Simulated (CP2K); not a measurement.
# Near-edge X-ray absorption of 3-methoxythiophene by TDDFT, part 2 of 2

Wanted: line positions and strengths at the C K edge of 3-methoxythiophene.

CP2K 2026.2; core excitations of 3-methoxythiophene by linear-response TDDFT with core-valence separation.

So far. Step 2 (Relaxing the start structure): The optimisation converged. Bond lengths (Å): C1–O2 1.432, O2–C3 1.372, C3–C4 1.430, C3–C7 1.384, C4–C5 1.378, C5–S6 1.713, S6–C7 1.715, C–H 1.084 to 1.102.

## Step 3: C K edge, PBEh(45%), aug-cc-pVDZ (continued)

Level of this step: core excitations by linear-response TDDFT with core-valence separation, all-electron GAPW, PBEh(45%) (CP2K).

219 basis functions. The leading line of an atom is its first one with 35 % of the strongest within 2.5 eV of its lowest line over the strength cut. The first lines with a strength over 0.0015, states within 0.01 eV together:

```
                     atom  energy (eV)  states  strength, one atom
 C1 (bonded to O and 3 H)       285.02       1              0.0366
                                285.33       1              0.0019
                                285.60       1              0.0134
                                286.02       1              0.0242
                                286.32       1              0.0109
                                286.88       1              0.0026
                                287.06       1              0.0047
 C3 (bonded to 2 C and O)       283.53       1              0.0527
                                285.50       1              0.0136
                                286.01       1              0.0155
                                286.92       1              0.0072
                                287.62       1              0.0021
                                287.68       1              0.0016
                                288.79       1              0.0155
 C4 (bonded to 2 C and H)       281.86       1              0.0419
                                284.31       1              0.0095
                                284.60       1              0.0119
                                285.07       1              0.0019
                                285.28       1              0.0047
                                285.56       1              0.0017
                                286.63       1              0.0071
C5 (bonded to C, S and H)       281.85       1              0.0507
                                284.58       1              0.0271
                                284.97       1              0.0160
                                285.78       1              0.0047
                                286.67       1              0.0019
                                287.23       1              0.0024
                                287.52       1              0.0029
C7 (bonded to C, S and H)       282.00       1              0.0433
                                284.06       1              0.0293
                                284.83       1              0.0118
                                285.40       1              0.0031
                                285.92       1              0.0038
                                286.15       1              0.0017
                                286.80       1              0.0033
```

On this uncorrected scale the thresholds (GW2X ionisation energy less its shift, from the run below) lie at C1 287.4, C3 287.7, C4 286.2, C5 286.9 and C7 286.4 eV; lines above them are discretised continuum.

Broadened with Gaussians of full width 0.5 eV, alike atoms added (oscillator strength per eV; rows of zeros left out):

```
E (eV)    sum     C1     C3     C4
281.25  0.003  0.000  0.000  0.001
281.50  0.049  0.000  0.000  0.019
281.75  0.195  0.000  0.000  0.069
282.00  0.218  0.000  0.000  0.063
282.25  0.071  0.000  0.000  0.014
282.50  0.007  0.000  0.000  0.001
283.00  0.005  0.000  0.005  0.000
283.25  0.042  0.000  0.042  0.000
283.50  0.100  0.000  0.098  0.000
283.75  0.076  0.000  0.057  0.001
284.00  0.069  0.000  0.008  0.007
284.25  0.076  0.000  0.000  0.023
284.50  0.099  0.004  0.000  0.032
284.75  0.129  0.031  0.000  0.021
285.00  0.137  0.070  0.002  0.011
285.25  0.096  0.048  0.012  0.014
285.50  0.085  0.033  0.027  0.011
285.75  0.093  0.041  0.026  0.005
286.00  0.111  0.056  0.031  0.003
286.25  0.083  0.045  0.017  0.006
286.50  0.050  0.019  0.005  0.012
286.75  0.054  0.010  0.011  0.014
287.00  0.058  0.014  0.015  0.008
287.25  0.050  0.011  0.007  0.008
287.50  0.065  0.013  0.006  0.011
287.75  0.074  0.021  0.006  0.015
288.00  0.070  0.031  0.002  0.016
288.25  0.086  0.057  0.003  0.012
288.50  0.094  0.058  0.014  0.009
288.75  0.090  0.031  0.031  0.010
289.00  0.067  0.012  0.025  0.009
289.25  0.042  0.006  0.018  0.004
289.50  0.031  0.006  0.016  0.001
```

## Step 4: GW2X correction, C K edge

Changed: GW2X switched on. The orbitals of the earlier run with this functional and basis are copied in, so most of the SCF is skipped.

File run.inp:

```
&GLOBAL
  PROJECT mol
  RUN_TYPE ENERGY
  PRINT_LEVEL LOW
  PREFERRED_DIAG_LIBRARY SCALAPACK
&END GLOBAL
&FORCE_EVAL
  &DFT
    BASIS_SET_FILE_NAME EMSL_BASIS_SETS
    POTENTIAL_FILE_NAME POTENTIAL
    AUTO_BASIS RI_XAS MEDIUM
    CHARGE 0
    &MGRID
      CUTOFF 300
      REL_CUTOFF 50
      NGRIDS 5
    &END MGRID
    &QS
      METHOD GAPW
    &END QS
    &POISSON
      PERIODIC NONE
      PSOLVER WAVELET
    &END POISSON
    &SCF
      SCF_GUESS RESTART
      EPS_SCF 1.0E-07
      MAX_SCF 60
    &END SCF
    &XC
      &XC_FUNCTIONAL
        &HYB_GGA_XC_PBEH
          _BETA 0.45
        &END HYB_GGA_XC_PBEH
      &END XC_FUNCTIONAL
      &HF
        FRACTION 0.45
        &MEMORY
          MAX_MEMORY 4800
        &END MEMORY
      &END HF
    &END XC
    &XAS_TDP
      &DONOR_STATES
        DEFINE_EXCITED BY_INDEX
        ATOM_LIST 1 3 4 5 7
        STATE_TYPES 1s 1s 1s 1s 1s
        N_SEARCH 11
        LOCALIZE
      &END DONOR_STATES
      TAMM_DANCOFF T
      N_EXCITED 30
      GRID C 150 200
      &KERNEL
        RI_REGION 3
        &XC_FUNCTIONAL
          &HYB_GGA_XC_PBEH
            _BETA 0.45
          &END HYB_GGA_XC_PBEH
        &END XC_FUNCTIONAL
        &EXACT_EXCHANGE
          FRACTION 0.45
        &END EXACT_EXCHANGE
      &END KERNEL
      &GW2X
      &END GW2X
    &END XAS_TDP
    &LOCALIZE
    &END LOCALIZE
  &END DFT
  &SUBSYS
    &CELL
      ABC 15 15 15
      PERIODIC NONE
    &END CELL
    &TOPOLOGY
      &CENTER_COORDINATES
      &END CENTER_COORDINATES
    &END TOPOLOGY
    &COORD
      C     2.085775   -0.427861    0.179207
      O     1.278109    0.751620    0.090945
      C    -0.076055    0.558603   -0.015003
      C    -0.761968   -0.695496   -0.045371
      C    -2.124921   -0.529643   -0.163764
      S    -2.561801    1.124965   -0.236560
      C    -0.931497    1.641854   -0.110529
      H     3.119821   -0.075638    0.253665
      H     1.976769   -1.054944   -0.719897
      H     1.834684   -1.019116    1.073955
      H    -0.282196   -1.668246    0.018118
      H    -2.887727   -1.299927   -0.211166
      H    -0.668994    2.693828   -0.113601
    &END COORD
    &KIND C
      BASIS_SET aug-cc-pVDZ
      POTENTIAL ALL
    &END KIND
    &KIND O
      BASIS_SET aug-cc-pVDZ
      POTENTIAL ALL
    &END KIND
    &KIND S
      BASIS_SET aug-cc-pVDZ
      POTENTIAL ALL
    &END KIND
    &KIND H
      BASIS_SET aug-cc-pVDZ
      POTENTIAL ALL
    &END KIND
  &END SUBSYS
&END FORCE_EVAL
```

Run with:

```bash
> OMP_NUM_THREADS=2 cp2k.psmp -i run.inp -o run.out
```

Numbers of over 12 decimals in the logs are rounded to 6 here.

Log:

```text
 [... SCF ...]
 Total energy:                                              -667.159595
 [...]
  # Start of calculations for donor state of type 1s for atom   4 of kind C
    The following localized MO(s) have been associated with the donor state(s)
    based on the overlap with the components of a minimal STO basis:
                                             Spin   MO index     overlap(sum)
                                                1          7          0.98074
    The next best overlap for spin 1 is 0.00000 for MO with index    1
    Mulliken population analysis retricted to the associated MO(s) yields:
                                                  Spin  MO index     charge
                                                     1         7      0.979
    - GW2X correction for donor MO with spin  1 and MO index    7:
                             iteration                convergence (eV)
                                     1                       11.316627
                                     2                        2.180705
                                     3                        0.031374
                                     4                        0.000006
      Final GW2X shift for this donor MO (eV):   5.572712
    Calculations done:
    First singlet XAS excitation energy (eV):                287.430777
    Ionization potentials for XPS (GW2X):                    291.791123
  # Start of calculations for donor state of type 1s for atom   5 of kind C
    The following localized MO(s) have been associated with the donor state(s)
    based on the overlap with the components of a minimal STO basis:
                                             Spin   MO index     overlap(sum)
                                                1          5          0.98125
    The next best overlap for spin 1 is 0.00000 for MO with index    1
    Mulliken population analysis retricted to the associated MO(s) yields:
                                                  Spin  MO index     charge
                                                     1         5      0.980
    - GW2X correction for donor MO with spin  1 and MO index    5:
                             iteration                convergence (eV)
[...]
Final GW2X shift for this donor MO (eV):   5.194850
    Calculations done:
    First singlet XAS excitation energy (eV):                287.043269
    Ionization potentials for XPS (GW2X):                    292.046110
  # Computing the RI 3-center Exchange integrals for batch    2(/   3) of 1 atoms of kind: C
  # Start of calculations for donor state of type 1s for atom   7 of kind C
    The following localized MO(s) have been associated with the donor state(s)
    based on the overlap with the components of a minimal STO basis:
                                             Spin   MO index     overlap(sum)
[...]
The next best overlap for spin 1 is 0.00000 for MO with index    1
    Mulliken population analysis retricted to the associated MO(s) yields:
                                                  Spin  MO index     charge
[...]
- GW2X correction for donor MO with spin  1 and MO index    6:
                             iteration                convergence (eV)
[...]
Final GW2X shift for this donor MO (eV):   5.118977
    Calculations done:
    First singlet XAS excitation energy (eV):                287.120917
    Ionization potentials for XPS (GW2X):                    291.527473
  # Computing the RI 3-center Exchange integrals for batch    3(/   3) of 2 atoms of kind: C
  # Start of calculations for donor state of type 1s for atom   1 of kind C
    The following localized MO(s) have been associated with the donor state(s)
    based on the overlap with the components of a minimal STO basis:
                                             Spin   MO index     overlap(sum)
[...]
The next best overlap for spin 1 is 0.00000 for MO with index    1
    Mulliken population analysis retricted to the associated MO(s) yields:
                                                  Spin  MO index     charge
[...]
- GW2X correction for donor MO with spin  1 and MO index    4:
                             iteration                convergence (eV)
[...]
Final GW2X shift for this donor MO (eV):   6.580609
    Calculations done:
    First singlet XAS excitation energy (eV):                291.598255
    Ionization potentials for XPS (GW2X):                    293.995538
  # Start of calculations for donor state of type 1s for atom   3 of kind C
    The following localized MO(s) have been associated with the donor state(s)
    based on the overlap with the components of a minimal STO basis:
                                             Spin   MO index     overlap(sum)
                                                1          3          0.98725
    The next best overlap for spin 1 is 0.00000 for MO with index    1
    Mulliken population analysis retricted to the associated MO(s) yields:
                                                  Spin  MO index     charge
                                                     1         3      0.987
    - GW2X correction for donor MO with spin  1 and MO index    3:
                             iteration                convergence (eV)
[...]
3                        0.030025
                                     4                        0.000005
      Final GW2X shift for this donor MO (eV):   5.411429
    Calculations done:
    First singlet XAS excitation energy (eV):                288.938728
    Ionization potentials for XPS (GW2X):                    293.122289
  !===========================================================================!
  !     End of TDDFPT driven X-rays absorption spectroscopy calculations      !
  !===========================================================================!
 ENERGY| Total FORCE_EVAL ( QS ) energy [hartree]           -665.199427
```

Run time: 51 s. Hardware: 2 threads of Arm Neoverse V2, shared host; peak memory 3.1 GiB.

The closing ENERGY line (-665.199 Ha) differs from the SCF total energy (-667.160 Ha); it is printed after the GW2X step and isn't used here.

Against PBEh(45%) in aug-cc-pVDZ, the leading lines move by +6.58 eV (C1, to 291.60), +5.41 eV (C3, to 288.94), +5.57 eV (C4, to 287.43), +5.19 eV (C5, to 287.04) and +5.12 eV (C7, to 287.12).

```
atom  GW2X shift (eV)  core ionisation energy (eV)  leading line (eV)  term value (eV)
  C1             6.58                       294.00             291.60             2.40
  C3             5.41                       293.12             288.94             4.18
  C4             5.57                       291.79             287.43             4.36
  C5             5.19                       292.05             287.04             5.01
  C7             5.12                       291.53             287.12             4.41
```

## Step 5: Another basis, C K edge

Changed: basis from aug-cc-pVDZ to 6-31G*.

File run.inp:

```
&GLOBAL
  PROJECT mol
  RUN_TYPE ENERGY
  PRINT_LEVEL LOW
  PREFERRED_DIAG_LIBRARY SCALAPACK
&END GLOBAL
&FORCE_EVAL
  &DFT
    BASIS_SET_FILE_NAME EMSL_BASIS_SETS
    POTENTIAL_FILE_NAME POTENTIAL
    AUTO_BASIS RI_XAS MEDIUM
    CHARGE 0
    &MGRID
      CUTOFF 300
      REL_CUTOFF 50
      NGRIDS 5
    &END MGRID
    &QS
      METHOD GAPW
    &END QS
    &POISSON
      PERIODIC NONE
      PSOLVER WAVELET
    &END POISSON
    &SCF
      SCF_GUESS ATOMIC
      EPS_SCF 1.0E-07
      MAX_SCF 60
    &END SCF
    &XC
      &XC_FUNCTIONAL
        &HYB_GGA_XC_PBEH
          _BETA 0.45
        &END HYB_GGA_XC_PBEH
      &END XC_FUNCTIONAL
      &HF
        FRACTION 0.45
        &MEMORY
          MAX_MEMORY 4800
        &END MEMORY
      &END HF
    &END XC
    &XAS_TDP
      &DONOR_STATES
        DEFINE_EXCITED BY_INDEX
        ATOM_LIST 1 3 4 5 7
        STATE_TYPES 1s 1s 1s 1s 1s
        N_SEARCH 11
        LOCALIZE
      &END DONOR_STATES
      TAMM_DANCOFF T
      N_EXCITED 30
      GRID C 150 200
      &KERNEL
        RI_REGION 3
        &XC_FUNCTIONAL
          &HYB_GGA_XC_PBEH
            _BETA 0.45
          &END HYB_GGA_XC_PBEH
        &END XC_FUNCTIONAL
        &EXACT_EXCHANGE
          FRACTION 0.45
        &END EXACT_EXCHANGE
      &END KERNEL
    &END XAS_TDP
    &LOCALIZE
    &END LOCALIZE
  &END DFT
  &SUBSYS
    &CELL
      ABC 15 15 15
      PERIODIC NONE
    &END CELL
    &TOPOLOGY
      &CENTER_COORDINATES
      &END CENTER_COORDINATES
    &END TOPOLOGY
    &COORD
      C     2.085775   -0.427861    0.179207
      O     1.278109    0.751620    0.090945
      C    -0.076055    0.558603   -0.015003
      C    -0.761968   -0.695496   -0.045371
      C    -2.124921   -0.529643   -0.163764
      S    -2.561801    1.124965   -0.236560
      C    -0.931497    1.641854   -0.110529
      H     3.119821   -0.075638    0.253665
      H     1.976769   -1.054944   -0.719897
      H     1.834684   -1.019116    1.073955
      H    -0.282196   -1.668246    0.018118
      H    -2.887727   -1.299927   -0.211166
      H    -0.668994    2.693828   -0.113601
    &END COORD
    &KIND C
      BASIS_SET 6-31G*
      POTENTIAL ALL
    &END KIND
    &KIND O
      BASIS_SET 6-31G*
      POTENTIAL ALL
    &END KIND
    &KIND S
      BASIS_SET 6-31G*
      POTENTIAL ALL
    &END KIND
    &KIND H
      BASIS_SET 6-31G*
      POTENTIAL ALL
    &END KIND
  &END SUBSYS
&END FORCE_EVAL
```

Log:

```text
 [... SCF ...]
 Total energy:                                              -667.096421
 [...]
  # Start of calculations for donor state of type 1s for atom   4 of kind C
    The following localized MO(s) have been associated with the donor state(s)
    based on the overlap with the components of a minimal STO basis:
                                             Spin   MO index     overlap(sum)
                                                1          7          0.99758
[...]
Mulliken population analysis retricted to the associated MO(s) yields:
                                                  Spin  MO index     charge
                                                     1         3      0.999
    Calculations done:
    First singlet XAS excitation energy (eV):                283.608013
  !===========================================================================!
  !     End of TDDFPT driven X-rays absorption spectroscopy calculations      !
  !===========================================================================!
 ENERGY| Total FORCE_EVAL ( QS ) energy [hartree]           -667.096421
```

It took 56 s on 2 threads; peak memory 1.8 GiB; 88 s of CPU time.

Against PBEh(45%) in aug-cc-pVDZ, the leading lines move by +0.26 eV (C1, to 285.28), +0.08 eV (C3, to 283.61), +0.02 eV (C4, to 281.88), -0.02 eV (C5, to 281.83) and -0.03 eV (C7, to 281.97); the strength of C1's goes from 0.0366 to 0.0505. The next line of C1 over the strength cut lies 0.56 eV higher, against 0.31.

```
                     atom  energy (eV)  states  strength, one atom
 C1 (bonded to O and 3 H)       285.28       1              0.0505
                                285.84       1              0.0085
                                286.85       1              0.0330
                                287.15       1              0.0154
 C3 (bonded to 2 C and O)       283.61       1              0.0507
                                285.77       1              0.0164
                                286.28       1              0.0190
                                287.48       1              0.0192
 C4 (bonded to 2 C and H)       281.88       1              0.0412
                                284.88       1              0.0131
                                285.28       1              0.0082
                                285.59       1              0.0210
C5 (bonded to C, S and H)       281.83       1              0.0496
                                284.50       1              0.0326
                                286.25       1              0.0253
                                286.75       1              0.0081
C7 (bonded to C, S and H)       281.97       1              0.0428
                                283.96       1              0.0323
                                286.01       1              0.0027
                                286.07       1              0.0207
```

## Step 6: The C K edge level by level

```
           level  exact exchange (%)  C1 (eV)  C3 (eV)  C4 (eV)  C5 (eV)  C7 (eV)
       PBEh(45%)                  45   285.02   283.53   281.86   281.85   282.00
PBEh(45%) + GW2X                  45   291.60   288.94   287.43   287.04   287.12
```

Leading lines.

## Step 7: Results

```yaml
c_1s_ionisation_energy_pbeh_45_gw2x: C1 294.00, C3 293.12, C4 291.79, C5 292.05 and C7 291.53 eV
c_k_edge_leading_lines_pbeh_45_gw2x: C1 291.60 eV, C3 288.94 eV, C4 287.43 eV, C5 287.04 eV and C7 287.12 eV
```

In words: At PBEh(45%) + GW2X the leading lines run from C5 (bonded to C, S and H) to C1 (bonded to O and 3 H) over 4.56 eV. Lines are vertical, at one geometry, with no vibrational structure. GW2X ionisation energies and lines can be off by 1 to 2 eV either way, and a good line position may hide errors that cancel. These values hold no scalar relativity, about 0.1 eV for C 1s. Rydberg lines, and the discretised continuum above threshold, depend on the basis and the box.

[Banner, clock and machine lines of the logs are left out without a mark of their own.]

[Logs are printed without paths, hosts, clocks, repeated set-up lines and the standing remarks that a program may print on its own settings, such as how far it seeks lower states.]

[Hosts, paths, dates, database ids (printed as entryN), source tags and the programs' standing remarks are cut or masked in the printed files.]
